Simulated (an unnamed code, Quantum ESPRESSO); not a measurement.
# Al(100) under a row of overlayers, part 2 of 7

Wanted: work-function changes of Al(100) along a row of adsorbates.

Quantum ESPRESSO 7.5; plane-wave DFT, PBEsol, GBRV ultrasoft pseudopotentials; geometry by the unnamed code with PAW datasets.

So far. Step 2 (Geometry from the unnamed code, clean face):  Held were the atoms numbered 1, 2 and 3; the forces quoted are those on the free ones.

### Step 3. Self-consistent run, clean face

Open boundaries by another road: assume_isolated = 'esm' with bc1, the slab centred on z = 0.

Level of this step: plane-wave DFT, PBEsol, GBRV ultrasoft pseudopotentials (Quantum ESPRESSO 7.5).

Input file clean.esm.in:

```
&control
  prefix = 'clean.esm'
  outdir = './out'
  pseudo_dir = './pseudo'
  calculation = 'scf'
  tprnfor = .true.
/
&system
  ibrav = 0
  nat = 5
  ntyp = 1
  ecutwfc = 40
  ecutrho = 200
  occupations = 'smearing'
  smearing = 'mv'
  degauss = 0.02
  assume_isolated = 'esm'
  esm_bc = 'bc1'
/
&electrons
  conv_thr = 1e-07
  mixing_beta = 0.4
  electron_maxstep = 120
  mixing_mode = 'local-TF'
/
ATOMIC_SPECIES
  Al  26.9815  al_pbesol_v1.uspp.F.UPF
CELL_PARAMETERS angstrom
  2.86378246380000 0.00000000000000 0.00000000000000
  0.00000000000000 2.86378246380000 0.00000000000000
  0.00000000000000 0.00000000000000 24.10000000000000
ATOMIC_POSITIONS crystal
  Al  0.000000000000 0.000000000000 -0.168027084134
  Al  0.500000000000 0.500000000000 -0.084002187934
  Al  0.000000000000 0.000000000000 0.000022708366
  Al  0.500000000000 0.500000000000 0.083837658783
  Al  0.000000000000 0.000000000000 0.168027084134
K_POINTS automatic
  8 8 1 0 0 0
```

Run with:

```bash
$ OMP_NUM_THREADS=1 mpirun -n 2 pw.x -nk 2 -in clean.esm.in > clean.esm.out
```

The program printed:

```text
Program PWSCF v.7.5 starts
[citation notice left out]

     Parallel version (MPI & OpenMP), running on       2 processor cores
     Number of MPI processes:                 2
     Threads/MPI process:                     1

     MPI processes distributed on     1 nodes
[...]
Current dimensions of program PWSCF are:
     Max number of different atomic species (ntypx) = 10
     Max number of k-points (npk) =  40000
     Max angular momentum in pseudopotentials (lmaxx) =  4
     Message from routine setup:
     using ibrav=0 with symmetry is DISCOURAGED, use correct ibrav instead

     K-points division:     npool     =       2
     Subspace diagonalization in iterative solution of the eigenvalue problem:
     a serial algorithm will be used

     G-vector sticks info
     --------------------
     sticks:   dense  smooth     PW     G-vecs:    dense   smooth      PW
     Sum         473     373    121                63653    45579    8239

     Using Slab Decomposition

     bravais-lattice index     =            0
     lattice parameter (alat)  =       5.4118  a.u.
     unit-cell volume          =    1333.8092 (a.u.)^3
     number of atoms/cell      =            5
     number of atomic types    =            1
     number of electrons       =        15.00
     number of Kohn-Sham states=           12
     kinetic-energy cutoff     =      40.0000  Ry
     charge density cutoff     =     200.0000  Ry
     scf convergence threshold =      1.0E-07
     mixing beta               =       0.4000
     number of iterations used =            8  local-TF  mixing
     Exchange-correlation= SLA  PW   PSX  PSC
                           (   1   4  10   8   0   0   0)

     Effective Screening Medium Method
     =================================
     Boundary Conditions: Vacuum-Slab-Vacuum
     total charge in unit cell        =   0.0000
     grid points for fit at edges     =        4

     celldm(1)=   5.411765  celldm(2)=   0.000000  celldm(3)=   0.000000
     celldm(4)=   0.000000  celldm(5)=   0.000000  celldm(6)=   0.000000

     crystal axes: (cart. coord. in units of alat)
               a(1) = (   1.000000   0.000000   0.000000 )
               a(2) = (   0.000000   1.000000   0.000000 )
               a(3) = (   0.000000   0.000000   8.415444 )

     reciprocal axes: (cart. coord. in units 2 pi/alat)
               b(1) = (  1.000000  0.000000  0.000000 )
               b(2) = (  0.000000  1.000000  0.000000 )
               b(3) = (  0.000000  0.000000  0.118829 )

     PseudoPot. # 1 for Al read from file:
     ./pseudo/al_pbesol_v1.uspp.F.UPF
     Pseudo is Ultrasoft + core correction, Zval =  3.0
     Generated by new atomic code, or converted to UPF format
     Using radial grid of  893 points,  3 beta functions with:
                l(1) =   0
                l(2) =   1
                l(3) =   2
     Q(r) pseudized with  8 coefficients,  rinner =    0.900   0.900   0.900
                                                       0.900   0.900

     atomic species   valence    mass     pseudopotential
     Al                3.00    26.98150     Al( 1.00)

      8 Sym. Ops. (no inversion) found

   Cartesian axes

     site n.     atom                  positions (alat units)
         1        Al     tau(   1) = (   0.0000000   0.0000000  -1.4140225  )
         2        Al     tau(   2) = (   0.5000000   0.5000000  -0.7069157  )
         3        Al     tau(   3) = (   0.0000000   0.0000000   0.0001911  )
         4        Al     tau(   4) = (   0.5000000   0.5000000   0.7055311  )
         5        Al     tau(   5) = (   0.0000000   0.0000000   1.4140225  )

     number of k points=    15  Marzari-Vanderbilt smearing, width (Ry)=  0.0200
                       cart. coord. in units 2pi/alat
        k(    1) = (   0.0000000   0.0000000   0.0000000), wk =   0.0312500
        k(    2) = (   0.0000000   0.1250000   0.0000000), wk =   0.1250000
        k(    3) = (   0.0000000   0.2500000   0.0000000), wk =   0.1250000
        k(    4) = (   0.0000000   0.3750000   0.0000000), wk =   0.1250000
        k(    5) = (   0.0000000  -0.5000000   0.0000000), wk =   0.0625000
        k(    6) = (   0.1250000   0.1250000   0.0000000), wk =   0.1250000
        k(    7) = (   0.1250000   0.2500000   0.0000000), wk =   0.2500000
        k(    8) = (   0.1250000   0.3750000   0.0000000), wk =   0.2500000
        k(    9) = (   0.1250000  -0.5000000   0.0000000), wk =   0.1250000
        k(   10) = (   0.2500000   0.2500000   0.0000000), wk =   0.1250000
[...]
k(   15) = (  -0.5000000  -0.5000000   0.0000000), wk =   0.0312500

     Dense  grid:    63653 G-vectors     FFT dimensions: (  25,  25, 216)

     Smooth grid:    45579 G-vectors     FFT dimensions: (  24,  24, 192)

     Initial potential from superposition of free atoms

     starting charge      14.9882, renormalised to      15.0000

     negative rho (up, down):  1.594E-04 0.000E+00
     Starting wfcs are   20 randomized atomic wfcs

     Self-consistent Calculation

     iteration #  1     ecut=    40.00 Ry     beta= 0.40
     Davidson diagonalization with overlap
     ethr =  1.00E-02,  avg # of iterations =  5.0

     negative rho (up, down):  4.283E-06 0.000E+00

     total energy              =     -33.12033913 Ry
     estimated scf accuracy    <       0.21532109 Ry

     iteration #  2     ecut=    40.00 Ry     beta= 0.40
[...]
total energy              =     -33.21965678 Ry
     estimated scf accuracy    <       0.19523924 Ry

     iteration #  3     ecut=    40.00 Ry     beta= 0.40
[...]
total energy              =     -33.21289242 Ry
     estimated scf accuracy    <       0.09009790 Ry

     iteration #  4     ecut=    40.00 Ry     beta= 0.40
[...]
total energy              =     -33.22361248 Ry
     estimated scf accuracy    <       0.00871617 Ry

     iteration #  5     ecut=    40.00 Ry     beta= 0.40
[...]
c_bands:  1 eigenvalues not converged
[...]
negative rho (up, down):  3.429E-05 0.000E+00

[...]
total energy              =     -33.23761604 Ry
     estimated scf accuracy    <       0.00781230 Ry

     iteration #  6     ecut=    40.00 Ry     beta= 0.40
[...]
negative rho (up, down):  6.055E-05 0.000E+00

[...]
total energy              =     -33.23679874 Ry
     estimated scf accuracy    <       0.00793056 Ry

     iteration #  7     ecut=    40.00 Ry     beta= 0.40
[...]
total energy              =     -33.23747420 Ry
     estimated scf accuracy    <       0.00246239 Ry

     iteration #  8     ecut=    40.00 Ry     beta= 0.40
[...]
c_bands:  2 eigenvalues not converged
     c_bands:  1 eigenvalues not converged
     c_bands:  1 eigenvalues not converged
[...]
negative rho (up, down):  1.366E-03 0.000E+00

[...]
total energy              =     -33.23858225 Ry
     estimated scf accuracy    <       0.00282368 Ry

     iteration #  9     ecut=    40.00 Ry     beta= 0.40
[...]
c_bands:  1 eigenvalues not converged
     c_bands:  1 eigenvalues not converged
[...]
negative rho (up, down):  2.809E-03 0.000E+00

[...]
total energy              =     -33.23824328 Ry
     estimated scf accuracy    <       0.00120328 Ry

     iteration # 10     ecut=    40.00 Ry     beta= 0.40
[...]
c_bands:  2 eigenvalues not converged
     c_bands:  1 eigenvalues not converged
     c_bands:  1 eigenvalues not converged
[...]
negative rho (up, down):  1.443E-03 0.000E+00

[...]
total energy              =     -33.23808155 Ry
     estimated scf accuracy    <       0.00014056 Ry

     iteration # 11     ecut=    40.00 Ry     beta= 0.40
[...]
c_bands:  1 eigenvalues not converged
     c_bands:  1 eigenvalues not converged
[...]
negative rho (up, down):  7.996E-04 0.000E+00

[...]
total energy              =     -33.23816938 Ry
     estimated scf accuracy    <       0.00061364 Ry

     iteration # 12     ecut=    40.00 Ry     beta= 0.40
[...]
negative rho (up, down):  1.958E-04 0.000E+00

[...]
total energy              =     -33.23799271 Ry
     estimated scf accuracy    <       0.00010815 Ry

     iteration # 13     ecut=    40.00 Ry     beta= 0.40
[...]
c_bands:  1 eigenvalues not converged
[...]
negative rho (up, down):  2.080E-04 0.000E+00

[...]
total energy              =     -33.23798163 Ry
     estimated scf accuracy    <       0.00000589 Ry

     iteration # 14     ecut=    40.00 Ry     beta= 0.40
[...]
negative rho (up, down):  2.316E-04 0.000E+00

[...]
total energy              =     -33.23801717 Ry
     estimated scf accuracy    <       0.00000784 Ry

     iteration # 15     ecut=    40.00 Ry     beta= 0.40
[...]
negative rho (up, down):  2.550E-04 0.000E+00

[...]
total energy              =     -33.23801475 Ry
     estimated scf accuracy    <       0.00000312 Ry

     iteration # 16     ecut=    40.00 Ry     beta= 0.40
[...]
negative rho (up, down):  2.086E-04 0.000E+00

[...]
total energy              =     -33.23796914 Ry
     estimated scf accuracy    <       0.00000163 Ry

     iteration # 17     ecut=    40.00 Ry     beta= 0.40
[...]
c_bands:  2 eigenvalues not converged
[...]
negative rho (up, down):  2.102E-04 0.000E+00

[...]
total energy              =     -33.23797317 Ry
     estimated scf accuracy    <       0.00000509 Ry

     iteration # 18     ecut=    40.00 Ry     beta= 0.40
[...]
negative rho (up, down):  2.100E-04 0.000E+00

[...]
total energy              =     -33.23797530 Ry
     estimated scf accuracy    <       0.00000067 Ry

     iteration # 19     ecut=    40.00 Ry     beta= 0.40
[...]
c_bands:  1 eigenvalues not converged
[...]
negative rho (up, down):  1.962E-04 0.000E+00

[...]
total energy              =     -33.23797865 Ry
     estimated scf accuracy    <       0.00000044 Ry

     iteration # 20     ecut=    40.00 Ry     beta= 0.40
[...]
c_bands:  1 eigenvalues not converged
[...]
negative rho (up, down):  1.968E-04 0.000E+00

[...]
total energy              =     -33.23797858 Ry
     estimated scf accuracy    <       0.00000010 Ry

     iteration # 21     ecut=    40.00 Ry     beta= 0.40
[...]
negative rho (up, down):  2.040E-04 0.000E+00

[...]
End of self-consistent calculation

          k = 0.0000 0.0000 0.0000 (  5779 PWs)   bands (ev):

   -15.1139 -14.1976 -12.6932 -10.7322  -8.2684  -6.4177  -3.3100  -1.2113
    -0.3448   0.6713   0.6761   1.4854

          k = 0.0000 0.1250 0.0000 (  5755 PWs)   bands (ev):

   -14.8325 -13.9176 -12.4153 -10.4570  -7.9956  -6.1547  -3.0666  -1.9383
    -1.1918  -0.8707   0.2718   1.7251

          k = 0.0000 0.2500 0.0000 (  5717 PWs)   bands (ev):

   -13.9911 -13.0804 -11.5847  -9.6349  -7.1850  -5.3753  -5.3032  -4.4305
    -3.0239  -2.1937  -1.1376  -0.0893

          k = 0.0000 0.3750 0.0000 (  5687 PWs)   bands (ev):

   -12.5985 -11.6950 -10.2113  -8.2776  -8.2264  -7.3419  -6.0197  -5.7019
    -4.2675  -3.7625  -1.6476  -0.7266

          k = 0.0000-0.5000 0.0000 (  5698 PWs)   bands (ev):

   -10.6879 -10.6528  -9.8513  -9.6970  -8.3103  -8.3019  -6.5525  -6.2296
    -4.2921  -3.5651  -2.5646  -1.7205

          k = 0.1250 0.1250 0.0000 (  5741 PWs)   bands (ev):

   -14.5516 -13.6380 -12.1379 -10.1824  -7.7234  -5.8918  -2.8095  -2.2517
    -1.4120  -0.7863  -0.7261  -0.0206

[...]
the Fermi energy is    -4.2444 ev

!    total energy              =     -33.23797663 Ry
     estimated scf accuracy    <       0.00000010 Ry
     smearing contrib. (-TS)   =      -0.00227565 Ry
     internal energy E=F+TS    =     -33.23570099 Ry

     The total energy is F=E-TS. E is the sum of the following terms:
     one-electron contribution =     630.80927710 Ry
     hartree contribution      =    -314.60795774 Ry
     xc contribution           =     -21.01399673 Ry
     ewald contribution        =    -328.42302361 Ry

     convergence has been achieved in  21 iterations

     negative rho (up, down):  2.040E-04 0.000E+00

     Forces acting on atoms (cartesian axes, Ry/au):

     atom    1 type  1   force =     0.00000000    0.00000000    0.00283172
     atom    2 type  1   force =     0.00000000    0.00000000    0.00058316
     atom    3 type  1   force =     0.00000000    0.00000000   -0.00044573
     atom    4 type  1   force =     0.00000000    0.00000000    0.00027116
     atom    5 type  1   force =     0.00000000    0.00000000   -0.00323817

     Total force =     0.004372     Total SCF correction =     0.000200

[...]
=------------------------------------------------------------------------------=
   JOB DONE.
=------------------------------------------------------------------------------=
[...]
```

This step gave:

```
free energy                                                    : -452.2257 eV
Fermi energy                                                   : -4.244 eV
vacuum line at the lower end of the cell, over the Fermi level : 4.245 eV
vacuum line at the upper end of the cell, over the Fermi level : 4.244 eV
```

Electrostatic potential energy of an electron; zero at the Fermi level. Table of potential energy, planar mean by z:

```
z (Å)  potential energy, planar mean (eV)
-12.0                                4.24
-11.5                                4.24
-11.0                                4.24
-10.5                                4.24
-10.0                                4.24
 -9.5                                4.24
 -9.0                                4.24
 -8.5                                4.24
 -8.0                                4.24
 -7.5                                4.24
 -7.0                                4.22
 -6.5                                4.15
 -6.0                                3.88
 -5.5                                2.94
 -5.0                              0.0768
 -4.5                               -6.94
 -4.0                               -11.4
 -3.5                               -5.84
 -3.0                               -2.04
 -2.5                               -6.96
 -2.0                               -11.7
 -1.5                               -6.32
 -1.0                               -2.00
 -0.5                               -6.58
  0.0                               -11.6
  0.5                               -6.60
  1.0                               -2.04
  1.5                               -6.39
  2.0                               -11.7
  2.5                               -6.89
  3.0                               -2.01
  3.5                               -5.83
  4.0                               -11.4
  4.5                               -6.94
  5.0                              0.0777
  5.5                                2.94
  6.0                                3.88
  6.5                                4.14
  7.0                                4.22
  7.5                                4.24
  8.0                                4.24
  8.5                                4.24
  9.0                                4.24
  9.5                                4.24
 10.0                                4.24
 10.5                                4.24
 11.0                                4.24
 11.5                                4.24
```

The vacuum levels are read from the outermost 0.7 Å of the cell on either side.

The run needed 21 iterations to bring the estimated error under 1e-07 Ry; the largest force on any atom, held or free, is 0.08 eV/Å.

Inside the slab this potential holds the local part of the pseudopotentials, which can be repulsive at the nuclei; only its value in the vacuum has a meaning of its own.

### Step 4. Projected density of states, clean face

Projections on atomic orbitals tell which layers and orbitals hold the states near the zero of energy.

Input file clean.pdos.in:

```
&projwfc
  prefix = 'clean.esm'
  outdir = './out'
  filpdos = 'clean.pdos'
  Emin = -12.244
  Emax = -0.244
  DeltaE = 0.1
  ngauss = 0
  degauss = 0.01
/
```

Run with:

```bash
$ OMP_NUM_THREADS=1 mpirun -n 2 projwfc.x -in clean.pdos.in > clean.pdos.out
```

The program printed:

```text
[banner, memory and clock lines left out]
Program PROJWFC v.7.5 starts

          URL

     ./out/clean.esm.save/

     IMPORTANT: XC functional enforced from input :
     Exchange-correlation= PBESOL
                           (   1   4  10   8   0   0   0)
     Any further DFT definition will be discarded
     Please, verify this is what you really want

     negative rho (up, down):  2.040E-04 0.000E+00

     Gaussian broadening (read from input): ngauss,degauss=   0    0.010000

     Calling projwave ....

  Problem Sizes
  natomwfc =           20
  nbnd     =           12
  nkstot   =           15
  npwx     =         2917
  nkb      =           45

     Atomic states used for projection
     (read from pseudopotential files):

     state #   1: atom   1 (Al ), wfc  1 (l=0 m= 1)
     state #   2: atom   1 (Al ), wfc  2 (l=1 m= 1)
     state #   3: atom   1 (Al ), wfc  2 (l=1 m= 2)
     state #   4: atom   1 (Al ), wfc  2 (l=1 m= 3)
     state #   5: atom   2 (Al ), wfc  1 (l=0 m= 1)
     state #   6: atom   2 (Al ), wfc  2 (l=1 m= 1)
     state #   7: atom   2 (Al ), wfc  2 (l=1 m= 2)
     state #   8: atom   2 (Al ), wfc  2 (l=1 m= 3)
     state #   9: atom   3 (Al ), wfc  1 (l=0 m= 1)
     state #  10: atom   3 (Al ), wfc  2 (l=1 m= 1)
     state #  11: atom   3 (Al ), wfc  2 (l=1 m= 2)
     state #  12: atom   3 (Al ), wfc  2 (l=1 m= 3)
     state #  13: atom   4 (Al ), wfc  1 (l=0 m= 1)
     state #  14: atom   4 (Al ), wfc  2 (l=1 m= 1)
     state #  15: atom   4 (Al ), wfc  2 (l=1 m= 2)
     state #  16: atom   4 (Al ), wfc  2 (l=1 m= 3)
     state #  17: atom   5 (Al ), wfc  1 (l=0 m= 1)
     state #  18: atom   5 (Al ), wfc  2 (l=1 m= 1)
     state #  19: atom   5 (Al ), wfc  2 (l=1 m= 2)
     state #  20: atom   5 (Al ), wfc  2 (l=1 m= 3)

[... projections of each state ...]
Lowdin Charges:

     Atom #   1: total charge =   2.9543, s =  1.0866,
     Atom #   1: total charge =   2.9543, p =  1.8677, pz=  0.5845, px=  0.6416, py=  0.6416,
     Atom #   2: total charge =   2.9423, s =  0.9200,
     Atom #   2: total charge =   2.9423, p =  2.0223, pz=  0.6675, px=  0.6774, py=  0.6774,
     Atom #   3: total charge =   2.9863, s =  0.9505,
     Atom #   3: total charge =   2.9863, p =  2.0358, pz=  0.6548, px=  0.6905, py=  0.6905,
     Atom #   4: total charge =   2.9421, s =  0.9196,
     Atom #   4: total charge =   2.9421, p =  2.0225, pz=  0.6676, px=  0.6774, py=  0.6774,
     Atom #   5: total charge =   2.9547, s =  1.0876,
     Atom #   5: total charge =   2.9547, p =  1.8671, pz=  0.5837, px=  0.6417, py=  0.6417,
     Spilling Parameter:   0.0147

Note: The following floating-point exceptions are signalling: IEEE_DIVIDE_BY_ZERO IEEE_UNDERFLOW_FLAG
Note: The following floating-point exceptions are signalling: IEEE_DIVIDE_BY_ZERO IEEE_UNDERFLOW_FLAG
```

Read from the output:

* spilling of the projection: 0.0147

Projected DOS an atom over height of the atomic layer and energy from the Fermi level. Columns are the atomic layers from the bottom up.

Ten even steps from '0' (0.099 states/eV) to '9' (0.711 states/eV), each cell a mean:
```
72527
55355
65356
86268
31413
66766
73537
95459
22122
32123
77577
31313
65956
11011
10101
35453
22222
34643
01010
11111
13231
01010
```
Columns: height of the atomic layer (Å) from -4.05 to 4.05; rows upwards: energy from the Fermi level (eV) from -8.00 to 1.40.

The atomic orbitals miss 1.5 % of the occupied states; for empty states the projections can miss much more.

(Part 2 of 7 ends here.)

[Logs are printed without paths, hosts, clocks, repeated set-up lines and the standing remarks that a program may print on its own settings, such as how far it seeks lower states.]

[Hosts, paths, dates, database ids (printed as entryN), source tags and the programs' standing remarks are cut or masked in the printed files.]

[Maps of the electrostatic potential energy from the unnamed code leave out the sawtooth potential of an applied field or a dipole correction, so their vacuum need not be flat; planar profiles and work functions include it.]
